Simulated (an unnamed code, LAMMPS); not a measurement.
# How settings change the result for rapidly quenched Cu25Fe41Mg18Si16 (at. %) (61 atoms), part 3 of 3

Aim: see how far forces, energy and pressure of rapidly quenched Cu25Fe41Mg18Si16 (at. %) (61 atoms) move when the settings change, and what each change costs. A setting counts as converged where the r.m.s. difference of forces stays under 1 % of the r.m.s. force.

unnamed code; Kohn-Sham DFT, PBE, PAW (set soft_2), plane waves.

The cell: 15 Cu, 25 Fe, 11 Mg and 10 Si. The quench rate of 6 K/ps far exceeds what a furnace or splat quench reaches. The starting topology of bonds comes from the classical model.

So far. Step 6 (Cutoff 200 eV): Forces differ from the reference by 621 meV/Å r.m.s., 135 % of their size; the energy by +10787 meV/atom and the pressure by +7.1 GPa. The magnetic state differs (moment 59.4 against 52.6 μB, single sites by up to 0.5 μB), so this needn't be the setting's effect alone. Step 7 (Γ point alone): Forces differ from the reference by 83 meV/Å r.m.s., 18 % of their size; the energy by +38 meV/atom and the pressure by -0.51 GPa.

## (9) The reference in detail

With the settings judged, the reference run is read for its physics.

Length of the force by element:

```csv
element,coordination,atoms,mean length of the force (eV/Å),spread,least,most
Cu,all,15,0.427,0.177,0.193,0.849
Fe,all,25,0.775,0.23,0.281,1.17
Mg,all,11,0.435,0.142,0.117,0.625
Si,all,10,1.20,0.497,0.719,2.35
```

Magnetic moments by element:

```csv
element,coordination,atoms,mean moment (μB),spread,least,most
Cu,all,15,0.0064,0.0123,-0.0112,0.0322
Fe,all,25,2.11,0.215,1.47,2.53
Mg,all,11,-0.0138,0.0069,-0.0259,-0.0023
Si,all,10,-0.0699,0.007,-0.0804,-0.0571
```

Density of states as counts of states in windows of 1 eV (from the Fermi level), total and the larger projections:

```csv
from (eV),to (eV),total up,total down,Fe d,Cu d,Si p,Fe s,Cu s
-14,-11,0.0,0.0,0.0,0.0,0.0,0.0,0.0
-11,-10,1.5,1.4,0.1,0.0,0.1,1.5,0.1
-10,-9,3.4,3.2,0.4,0.0,0.2,2.0,0.3
-9,-8,5.2,5.3,1.4,0.1,0.2,1.4,0.4
-8,-7,0.1,0.1,0.0,0.0,0.0,0.0,0.1
-7,-6,3.3,2.2,0.4,0.1,0.9,0.6,2.5
-6,-5,11.5,8.2,4.4,0.7,6.1,3.4,2.8
-5,-4,19.4,13.1,11.0,6.3,6.9,2.3,2.9
-4,-3,57.3,41.0,26.9,56.4,6.5,2.0,2.4
-3,-2,70.4,52.6,41.1,69.9,4.1,1.8,1.9
-2,-1,46.9,32.6,55.5,11.8,3.1,1.8,2.2
-1,0,21.5,28.2,34.2,2.0,3.2,1.9,1.9
0,1,12.1,35.6,32.2,1.0,3.4,1.8,1.7
1,2,10.6,29.5,23.8,0.6,3.8,2.0,1.7
2,3,10.8,13.8,6.5,0.4,4.2,2.3,1.6
3,4,10.1,12.3,3.3,0.2,3.2,2.6,1.5
4,5,11.0,11.0,2.0,0.2,2.3,2.6,1.4
```

The stored curve holds about 428 of the 835 electrons; the rest, give or take the few that broadening carries across the Fermi level, lie in deeper levels below its range.

The levels nearest the highest filled one (over half full), pooled over k-points and spins:

```csv
level less the highest filled one (eV),occupation
-0.0175,0.545
-0.0089,0.524
-0.0064,0.518
-0.0043,0.512
-9.0e-4,0.504
0,0.502
0.0063,0.486
0.0211,0.449
0.0237,0.442
0.0283,0.431
0.0285,0.431
0.0288,0.43
```

Spin density in the ab plane at fractional z = 0.567, with atoms of Cu and Fe and Mg and Si within 0.2 Å of it.

Values in e/Å³, 13 rows by 16 columns, each cell a mean:
```
0.0 0.0 0.0 0.0 0.0 0.5 2.1 0.4 0.0 0.0 0.0 0.0 0.0 0.9 0.9 0.1
0.0 0.0 0.0 0.0 0.0 0.0 0.1 0.0 0.0 0.0 0.0 0.0 0.1 1.9 2.0 0.2
0.0 0.0 0.0 0.0 0.0 0.0 0.0 0.2 0.2 0.0 0.0 0.0 0.0 0.1 0.1 0.0
0.0 0.0 0.0 0.0 0.0 0.0 0.2 1.3 0.9 0.0 0.0 0.0 0.0 0.0 0.0 0.0
0.0 0.0 0.0 0.0 0.0 0.0 0.0 0.3 0.2 0.0 0.0 0.0 0.0 0.0 0.0 0.0
0.0 0.0 0.0 0.0 0.0 0.0 0.0 0.0 0.0 0.0 0.0 0.0 0.0 0.0 0.0 0.0
0.0 0.0 0.0 0.0 0.0 0.0 0.0 0.0 0.0 0.0 0.0 0.0 0.0 0.0 0.0 0.0
0.0 0.0 0.0 0.0 0.0 0.0 0.0 0.0 0.0 0.0 0.0 0.0 0.0 0.0 0.0 0.0
0.0 0.0 0.0 0.0 0.0 0.0 0.0 0.0 0.0 0.0 0.0 0.0 0.0 0.0 0.0 0.0
0.0 0.0 0.0 0.0 0.0 0.0 0.0 0.0 0.0 0.0 0.0 0.0 0.0 0.0 0.0 0.0
0.0 0.0 0.0 0.0 0.0 0.0 0.0 0.0 0.0 0.0 0.0 0.2 0.5 0.1 0.0 0.0
0.0 0.0 0.0 0.0 0.0 0.0 0.0 0.0 0.0 0.0 0.0 0.3 0.7 0.1 0.0 0.0
0.0 0.0 0.0 0.0 0.0 0.5 1.5 0.3 0.0 0.0 0.0 0.0 0.0 0.0 0.0 0.0
```
Columns run along a (9.9 Å), rows up along b (9.9 Å). Atoms in or near the plane, at fractional coordinates: Cu at (0.61, 0.39), Fe at (0.87, 0.90), Fe at (0.39, 0.98), Mg at (0.33, 0.42), Si at (0.54, 0.15).

Electrostatic potential energy in the ab plane at fractional z = 0.567, with atoms of Cu and Fe and Mg and Si within 0.2 Å of it. With pseudopotentials it is smooth inside the atoms' cores, unlike the true potential.

Ten even steps from '_' (-42 eV) to '@' (15 eV), each cell a mean:
```
@@@@@@@@@@@@@@@@%%--____..++@@@@@@%%%%@@@@@@%%++==++##@@
@@@@@@@@@@@@@@@@@@**--::==##@@@@%%####%%@@%%++..____==%%
@@@@@@@@@@@@@@@@@@@@%%##%%@@@@@@%%####%%@@%%==______==%%
@@@@@@@@@@@@@@@@@@@@@@@@@@@@@@@@@@%%%%%%%%%%**--..--**@@
@@@@@@@@@@@@%%@@@@@@@@@@%%####%%@@%%####%%%%%%######@@@@
@@@@@@@@%%##**##%%@@@@##==::::**%%%%**++##%%@@@@@@@@@@@@
@@@@@@%%##==::++%%@@@@**::____==##%%##**##%%%%####%%@@@@
@@@@@@%%##--::==##@@@@##==..::++%%@@%%%%%%%%**----**%%@@
@@@@@@@@%%##**##%%@@@@@@##**##%%@@@@@@@@@@%%==....++%%@@
@@@@@@@@@@%%%%%%@@@@@@@@@@@@@@@@@@@@@@@@@@@@##====##@@@@
@@%%%%@@@@@@@@@@@@@@@@@@@@@@@@@@@@@@@@@@@@@@@@%%%%@@@@@@
%%****%%@@@@@@%%%%##%%%%@@@@@@@@@@@@@@@@@@@@@@@@@@@@@@@@
##****##@@@@@@##==::--##%%@@@@@@##**##@@@@@@@@@@@@@@@@@@
%%%%%%@@@@@@%%**..____==%%@@@@**::__::**@@@@@@%%%%%%@@@@
@@@@@@@@@@@@%%##::__..++%%@@%%==______++%%@@@@%%%%%%@@@@
@@%%####%%@@@@%%##++**%%@@@@@@**::..::**@@@@@@@@%%@@@@@@
%%++::::++%%@@@@@@%%%%@@@@@@@@%%##**##@@@@@@@@@@@@@@@@@@
%%--____::##@@@@@@@@@@@@@@@@%%%%%%%%@@@@@@@@@@@@@@@@@@@@
%%==....==%%@@@@@@@@@@@@@@##++==++%%@@%%##**##%%@@@@@@@@
@@%%****%%@@@@@@@@@@@@@@%%++____..++%%##--..--**@@@@@@@@
@@@@@@@@@@@@@@@@@@@@@@@@%%==______++%%++..__..++%%@@@@@@
@@@@@@@@@@@@@@@@@@@@%%%%%%##--::==##%%##==::--##@@@@@@@@
@@@@@@@@@@@@@@@@@@##====++##%%##%%@@@@@@%%##%%@@@@@@@@@@
@@@@@@@@@@@@@@@@%%==____..**%%@@@@@@@@@@@@@@@@@@%%@@@@@@
```
Columns run along a (9.9 Å; values clipped at the 3rd and 97th percentile), rows up along b (9.9 Å). Atoms in or near the plane, at fractional coordinates: Cu at (0.61, 0.39), Fe at (0.87, 0.90), Fe at (0.39, 0.98), Mg at (0.33, 0.42), Si at (0.54, 0.15).

The cell holds a total moment of 52.6 μB; no search proves this magnetic order the lowest. Within 0.4 eV of the Fermi level the largest share is Fe d (73 % of the projected weight).

## (10) Distances and neighbours

These statistics describe the geometry on which the runs were made.

Density 4.97 g/cm³, 15.87 Å³ an atom.

Pair distribution functions g(r), in bins of 0.2 Å:

```csv
r (Å),total,Fe-Fe,Fe-Cu,Fe-Mg,Fe-Si,Cu-Cu,Cu-Mg
2.10,0.04,0.00,0.00,0.00,0.33,0.00,0.00
2.30,1.93,2.23,0.00,0.00,10.50,1.85,0.00
2.50,3.00,6.77,0.94,0.00,6.77,7.21,2.54
2.70,1.97,3.09,0.56,0.57,0.87,3.41,8.55
2.90,1.03,1.49,0.38,1.34,0.19,0.86,3.71
3.10,0.71,0.26,0.52,1.71,0.46,0.00,0.25
3.30,0.56,0.56,0.64,0.50,0.14,0.96,0.63
3.50,0.61,0.71,0.84,0.68,0.51,0.28,0.37
3.70,0.67,1.00,0.31,0.71,0.56,0.25,0.18
3.90,0.94,1.54,0.67,0.73,0.61,0.22,0.92
4.10,0.99,1.83,0.61,0.52,0.92,1.43,0.83
4.30,1.17,1.74,0.95,0.76,1.42,1.30,0.63
4.50,1.15,1.15,0.81,0.83,1.52,1.18,1.40
4.70,1.21,1.23,1.21,0.95,1.66,0.93,0.85
```

A closer look about Si53, which bears the longest force: 10 atoms, nearest first, numbered in the order of the input, with positions taken from that point.

```csv
atom,x,y,z,distance (Å),moment (μB),Fx,Fy,Fz (eV/Å)
Si53,0.00,0.00,0.00,0.00,-0.07,-2.28,-0.59,0.02
Fe17,0.59,1.86,-1.22,2.30,2.14,-0.90,-0.20,-0.72
Fe33,2.29,0.21,0.14,2.30,1.92,-0.32,0.23,-0.32
Fe19,1.34,-1.94,-0.14,2.36,2.29,-0.23,-0.80,0.19
Fe22,0.96,-0.54,2.10,2.37,2.04,-0.55,0.04,0.17
Fe38,0.90,1.88,1.21,2.41,2.29,-0.29,0.37,0.64
Fe20,1.03,-0.37,-2.21,2.47,2.29,-0.65,0.28,-0.80
Fe31,-2.59,0.30,-0.18,2.61,2.08,0.28,-0.04,0.00
Cu2,-1.72,-2.06,0.39,2.72,0.01,0.17,0.36,-0.07
Cu6,-1.36,0.77,-2.53,2.98,0.03,0.06,0.33,-0.16
```

## (11) Summary of results

```json
{
  "free energy per atom": "-3916.3740 eV/atom",
  "pressure": "-2.111 GPa",
  "r.m.s. force component": "0.4608 eV/Å",
  "wall time of the 5 DFT runs": "49 min"
}
```

Changes of model move the forces as follows: dispersion D3(BJ) (2.2 %) and functional revPBE (12 %). No finished run tests a higher cutoff or a denser k-mesh on its own, so convergence there is open, and in a cell without a clear gap sampling can be the largest error. Cutoff 200 eV (135 %) changed the magnetic state too, but an energy error of 10787 meV/atom shows a basis that is too small in any case. Γ point alone (18 %) can't be judged, since the magnetic state or the way of reaching it differed too.

272 levels are partly filled, by over 2 % (on the run's k-points): no clear gap opens at this level. Levels of broken or missing bonds inside a gap of the host would look the same. The cell holds a total moment of 52.6 μB; no search proves this magnetic order the lowest.

What to keep in mind: In the spin-polarised runs the search for a state of lower energy was switched off. The geometry was minimised with a classical potential after classical dynamics and isn't relaxed at this level: its force components are 0.46 eV/Å r.m.s. The run was spin polarised, started with 25 parallel moments, ending at 52.6 μB in the cell; that starting order needn't be the real material's, and it bears on forces, charges and levels. The stress is far from hydrostatic: its diagonal is -2.0, -3.9, -0.4 GPa, compression counted positive. The pressure of -2.1 GPa belongs to a cell and atoms that aren't relaxed at this level.

Measured cost of this study's runs, whether or not they are used above (unnamed code, Mg11Fe25Cu15Si10, 61 atoms), all on 4 threads of Intel Xeon Platinum 8375C at 2.90GHz (Ice Lake), shared host:

| run | level | k-mesh | cutoff | wall time |
| --- | --- | --- | --- | --- |
| SCF and DOS | PBE, spin-polarised | 2×2×2 | 420 eV | 13 min |
| SCF and DOS | revPBE, spin-polarised | 2×2×2 | 420 eV | 14 min |
| SCF and DOS | PBE+D3(BJ), spin-polarised | 2×2×2 | 420 eV | 15 min |
| SCF and DOS (altered settings) | PBE, spin-polarised | 2×2×2 | 200 eV | 4.7 min |
| SCF and DOS (altered settings) | PBE, spin-polarised | 1×1×1 | 420 eV | 2 min |

[Logs are printed without paths, hosts, clocks, repeated set-up lines and the standing remarks that a program may print on its own settings, such as how far it seeks lower states.]

[Hosts, paths, dates, database ids (printed as entryN), source tags and the programs' standing remarks are cut or masked in the printed files.]
